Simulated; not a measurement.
# Band gap of AsP (honeycomb bilayer) from density functionals to GW

Aim: the gap of AsP (honeycomb bilayer) at several levels of theory on one structure, with the time that each takes.

Program: an electronic-structure code. Level of theory: density functionals, hybrids and G0W0, plane waves, PAW. Results are calculated unless marked as measured.

Report form: the programs' logs are mostly left out.

### Step 1. The structure

The cell holds 4 atoms: 2 P and 2 As. Its edges and angles: a = 3.429 Å, b = 3.429 Å, c = 34.600 Å, α = 90.0°, β = 90.0°, γ = 120.0°. Regions: layer 1 (PAs-hc), 2 atoms (1 P and 1 As); layer 2 (PAs-hc), 2 atoms (1 P and 1 As). Vacuum lies along c.

The structure was relaxed with PBE-D3(BJ). At the settings of the band run the largest force is still 0.11 eV/Å. The runs that relaxed it are not among those shown. The Coulomb interaction is cut off across the vacuum.

The logs state that the PAW files were generated under PBE.

### Step 2. PBE on the 6×6×1 mesh

Levels along a band path and on the mesh show where this functional puts the band edges.

This step: DFT, PBE, plane waves, PAW; PAW set soft_1.

Contents of input.yaml:

```yaml
crystal:
  lattice:
    - [3.4291732804, 0.0, 0.0]
    - [-1.7145866402, 2.9697511748, 0.0]
    - [0.0, 0.0, 34.6]
  atoms:
    - { symbol: P, position: [0.3333333333, 0.6666666667, 0.4559943005] }
    - { symbol: As, position: [0.6666666667, 0.3333333333, 0.4177698964] }
    - { symbol: P, position: [0.3333333333, 0.6666666667, 0.5822301036] }
    - { symbol: As, position: [0.6666666667, 0.3333333333, 0.5440144437] }
  periodic: [true, true, false]
kpoints:
  mp_grid: { grid: [6, 6, 1] }
  band_path:
    path:
      - [0, 0, 0]
      - [0.5, 0, 0]
      - [0.3333333333333, 0.3333333333333, 0]
      - [0, 0, 0]
    npoints: 10
hamiltonian:
  xc: pbe
  pseudopotentials: { kind: paw, paw: { folder: soft_1 } }
scf:
  occupations: { method: fermi_dirac, width: 0.02 }
  n_extra_bands: 5
output:
  eigenvalues: true
  forces: true
  stress: true
  write_density: true
  write_potential: true
  elf: true
  volumetric_format: npy
```

The run is started by

```console
dft run input.yaml --threads 4 --pin off --max-ram 17510MiB --backend cpu --events-out ev --progress --plain --runs-dir out
```

Run time: 4.7 s. Hardware: 4 threads of Arm Neoverse V1, shared host; peak memory 0.6 GiB; 18 s of CPU time.

Numbers from this step:

```
filled bands                    : 20
gap                             : 0.7659 eV
valence top at                  : k = (0.067, 0.067, 0.000)
conduction bottom at            : k = (0.350, 0.000, 0.000)
least direct gap                : 1.542 eV
cell height                     : 34.6 Å
thickness between outer atoms   : 5.690 Å
ionisation potential (top face) : 5.532 eV
electron affinity (top face)    : 4.766 eV
```

Over mesh and path the gap is 0.766 eV, from k = (0.067, 0.067, 0.000) to k = (0.350, 0.000, 0.000). The least direct gap found is 1.542 eV, at k = (0.250, 0.000, 0.000). On the 6×6×1 mesh alone the same run gives 0.828 eV, so that mesh misses an edge of PBE: 0.828 − 0.766 = +0.062 eV. The program's warnings for this run: xc potential rough in thin density.

### Step 3. PBE+SOC on the 6×6×1 mesh

This run has two-component orbitals with spin-orbit coupling.

This step: DFT, PBE with spin-orbit coupling, plane waves, PAW; PAW set soft_1.

Contents of input.yaml:

```yaml
crystal:
  lattice:
    - [3.4291732804, 0.0, 0.0]
    - [-1.7145866402, 2.9697511748, 0.0]
    - [0.0, 0.0, 34.6]
  atoms:
    - { symbol: P, position: [0.3333333333, 0.6666666667, 0.4559943005] }
    - { symbol: As, position: [0.6666666667, 0.3333333333, 0.4177698964] }
    - { symbol: P, position: [0.3333333333, 0.6666666667, 0.5822301036] }
    - { symbol: As, position: [0.6666666667, 0.3333333333, 0.5440144437] }
  periodic: [true, true, false]
kpoints:
  mp_grid: { grid: [6, 6, 1] }
  band_path:
    path:
      - [0.0, 0.0, 0.0]
      - [0.5, 0.0, 0.0]
      - [0.3333333333, 0.3333333333, 0.0]
      - [0.0666666667, 0.0666666667, 0.0]
      - [0.35, 0.0, 0.0]
      - [0.25, 0.0, 0.0]
    npoints: 1
hamiltonian:
  xc: pbe
  pseudopotentials: { kind: paw_fr, paw: { folder: soft_1 } }
scf:
  occupations: { method: fermi_dirac, width: 0.02 }
  n_extra_bands: 10
magnetization:
  noncollinear: true
  spin_orbit: true
output:
  eigenvalues: true
  forces: true
  stress: true
```

The job ended after 17 s (4 threads; peak memory 1.6 GiB).

This step gave:

```yaml
gap: 0.7398 eV
valence_top_at: k = (0.067, 0.067, 0.000)
conduction_bottom_at: k = (0.350, 0.000, 0.000)
least_direct_gap: 1.506 eV
cell_height: 34.6 Å
thickness_between_outer_atoms: 5.690 Å
ionisation_potential_top_face: 5.523 eV
electron_affinity_top_face: 4.783 eV
```

Over mesh and listed points the gap is 0.740 eV, from k = (0.067, 0.067, 0.000) to k = (0.350, 0.000, 0.000). The least direct gap found is 1.506 eV, at k = (0.250, 0.000, 0.000). On the 6×6×1 mesh alone the same run gives 0.795 eV, so that mesh misses an edge of PBE+SOC: 0.795 − 0.740 = +0.055 eV. PBE+SOC against PBE: 0.740 − 0.766 = −0.026 eV, with the same mesh, set of files (read in its fully relativistic form for the spin-orbit run) and cutoff, and both edges at the same k points. The spin-orbit run sees mesh and listed points alone, so its gap is an upper bound: the coupling can move an edge off these points, the more so as this crystal has no centre of inversion, and the change over the zone, its sign included where it is small, is not known.

### Step 4. HSE06 on the 6×6×1 mesh

HSE06 mixes in a quarter of exact exchange at short range.

This step: DFT, HSE06, plane waves, PAW; PAW set soft_1.

input.yaml, the sections that differ from step 3:

```yaml
hamiltonian:
  xc: hse06
  pseudopotentials: { kind: paw, paw: { folder: soft_1 } }
scf:
  occupations: { method: fixed }
  n_extra_bands: 5
output:
  eigenvalues: true
  write_density: true
  write_potential: true
  elf: true
  volumetric_format: npy
# crystal, kpoints: as in step 3
# magnetization: removed
```

It took 1.8 min on 4 threads; peak memory 4.6 GiB; 6.8 min of CPU time.

This step gave:

```
gap                             : 1.369 eV
valence top at                  : k = (0.067, 0.067, 0.000)
conduction bottom at            : k = (0.350, 0.000, 0.000)
least direct gap                : 2.219 eV
ionisation potential (top face) : 5.959 eV
electron affinity (top face)    : 4.590 eV
exact-exchange fraction         : 0.25
```

Over mesh and listed points the gap is 1.369 eV, from k = (0.067, 0.067, 0.000) to k = (0.350, 0.000, 0.000). The least direct gap found is 2.219 eV, at k = (0.250, 0.000, 0.000). On the 6×6×1 mesh alone the same run gives 1.440 eV, so that mesh misses an edge of HSE06: 1.440 − 1.369 = +0.071 eV. HSE06 against PBE: 1.369 − 0.766 = +0.603 eV, with the same mesh, files and cutoff, and both edges at the same k points. The program's warnings for this run: metallic iterate; xc potential rough in thin density.

### Step 5. G0W0@PBE, 6×6×1 mesh, 519 empty bands, screening to 75 eV, PAW set soft_1 files

G0W0 replaces the xc potential by a self-energy built once from the orbitals of the start. Levels are corrected in the window of bands that the input names, at points of the mesh.

This step: G0W0 on PBE, plane waves, PAW; PAW set soft_1.

Contents of input.yaml:

```yaml
crystal:
  lattice:
    - [3.4291732804, 0.0, 0.0]
    - [-1.7145866402, 2.9697511748, 0.0]
    - [0.0, 0.0, 34.6]
  atoms:
    - { symbol: P, position: [0.3333333333, 0.6666666667, 0.4559943005] }
    - { symbol: As, position: [0.6666666667, 0.3333333333, 0.4177698964] }
    - { symbol: P, position: [0.3333333333, 0.6666666667, 0.5822301036] }
    - { symbol: As, position: [0.6666666667, 0.3333333333, 0.5440144437] }
  periodic: [true, true, false]
kpoints:
  mp_grid: { grid: [6, 6, 1] }
hamiltonian:
  xc: pbe
  pseudopotentials: { kind: paw, paw: { folder: soft_1 } }
scf:
  occupations: { method: fixed }
  convergence: { dr2_threshold: 1.0e-10 }
gw:
  n_empty_bands: 519
  ecut_chi: 75.0
  qp_bands: [v2, c2]
  qp_kpoints: band_edges
  screening: { model: contour_deformation }
```

Wall time 6.8 min (4 threads); peak memory 5.6 GiB.

Numbers from this step:

| Quantity | Value |
| --- | --- |
| bands summed | 539 |
| plane waves in the screening matrix | 559 |
| G0W0 gap over the corrected points | 1.605 eV |
| k of the valence top | 0, 0.1667, 0 |
| k of the conduction bottom | 0.3333, 0.3333, 0 |
| starting gap on the mesh | 0.8282 eV |
| Z at the valence top | 0.7341 |
| Z at the conduction bottom | 0.7526 |
| least direct G0W0 gap over the corrected points | 2.683 eV |

Over 6 of 7 irreducible mesh points the G0W0 gap is 1.605 eV, from k = (0.000, 0.167, 0.000) to k = (0.333, 0.333, 0.000). The PBE gap of this run on the mesh is 0.828 eV. Other states bound it: the two that bound the G0W0 gap lie 0.859 eV apart in PBE, so state for state the correction is 1.605 − 0.859 = +0.746 eV, while gap against gap it is 1.605 − 0.828 = +0.777 eV.

### Step 6. Gap and time by level

Each gap is the least one over the points named; times are wall times on shared hosts, not benchmarks. A G0W0 time includes the run's own self-consistent start. Runs with listed points see these and the mesh alone, so an edge that moves elsewhere is missed. Rows marked * are further runs, not shown as steps, whose inputs differ from the G0W0 step on the same start in the columns given; solver thresholds can differ too.

```tsv
level	mesh	files, cutoff	bands summed, screening	points	gap (eV)	valence top	conduction bottom	least direct gap (eV)	time
PBE	6×6×1	soft_1 PAW, 420 eV	-	mesh and path	0.766	(0.067, 0.067, 0.000)	(0.350, 0.000, 0.000)	1.542	4.7 s
PBE+SOC	6×6×1	soft_1 PAW, 420 eV	-	mesh and listed points	0.740	(0.067, 0.067, 0.000)	(0.350, 0.000, 0.000)	1.506	17 s
HSE06	6×6×1	soft_1 PAW, 420 eV	-	mesh and listed points	1.369	(0.067, 0.067, 0.000)	(0.350, 0.000, 0.000)	2.219	1.8 min
G0W0@PBE*	6×6×1	soft_1 PAW, 420 eV	230, 41 eV	6 of 7 irreducible mesh points	1.459	(0.000, 0.167, 0.000)	(0.333, 0.333, 0.000)	2.595	70 s
G0W0@PBE	6×6×1	soft_1 PAW, 420 eV	539, 75 eV	6 of 7 irreducible mesh points	1.605	(0.000, 0.167, 0.000)	(0.333, 0.333, 0.000)	2.683	6.8 min
```

### Step 7. Summary of results

- PBE, over mesh and path: 0.766 eV
- PBE+SOC, over mesh and listed points: 0.740 eV
- HSE06, over mesh and listed points: 1.369 eV
- G0W0@PBE (539 bands, 6×6×1), over 6 of 7 irreducible mesh points: 1.605 eV
- known limits: finite bands, screening cutoff and k mesh; no spin-orbit coupling in G0W0

What this shows: The rows run from 0.740 eV (PBE+SOC) to 1.605 eV (G0W0@PBE (539 bands, 6×6×1)). They differ in bands and screening cutoff of G0W0 and the points over which the gap was sought as well as in level, so only pairs that share these are like for like. PBE+SOC against PBE: 0.740 − 0.766 = −0.026 eV, with the same mesh, set of files (read in its fully relativistic form for the spin-orbit run) and cutoff, and both edges at the same k points. The spin-orbit run sees mesh and listed points alone, so its gap is an upper bound: the coupling can move an edge off these points, the more so as this crystal has no centre of inversion, and the change over the zone, its sign included where it is small, is not known. HSE06 against PBE: 1.369 − 0.766 = +0.603 eV, with the same mesh, files and cutoff, and both edges at the same k points. G0W0@PBE (539 bands, 6×6×1) moves the gap of its own start on the mesh by 1.605 − 0.828 = +0.777 eV, with other states at the edges (they lie 0.859 eV apart at the start). Over mesh and path, PBE puts the valence top at k = (0.067, 0.067, 0.000) and conduction bottom at k = (0.350, 0.000, 0.000), where no G0W0 correction was computed. The G0W0 gap over the whole zone is therefore not known from this run; at its settings it can only be equal to or under the 1.605 eV found, and no correction is carried over from another point. For the start itself the gap is 0.766 eV over mesh and path and 0.828 eV on the mesh of the G0W0 run. What spin-orbit coupling does to the G0W0 levels was not computed, so no sum with the G0W0 gap is formed. For G0W0@PBE: from 230 bands and 41 eV to 539 bands and 75 eV the gap moves by 1.605 − 1.459 = +0.146 eV; bands and screening cutoff rise together, so their parts are not told apart. Two runs can't test a law of convergence, so the limit is not known. The G0W0 runs are scalar-relativistic. No pair of G0W0 runs that differ in the mesh alone is shown (6×6×1 is a supercell whose nearest images lie 21 Å apart), so the error from the mesh is not known here. G0W0 is shown with one set of atomic data (soft_1 PAW), so the error from the files is not known here.

[Paths, hosts, dates, memory and timing lines, banners, echoed tables and standing remarks are left out of the program output.]

[Logs are printed without paths, hosts, clocks, repeated set-up lines and the standing remarks that a program may print on its own settings, such as how far it seeks lower states.]

[Runs of the session that timed out or met a known fault of the program may be left out.]

[Cells called generated may have been cut or substituted from an entry of the Crystallography Open Database or the Materials Project.]

[Hosts, paths, dates, database ids (printed as entryN), source tags and the programs' standing remarks are cut or masked in the printed files.]
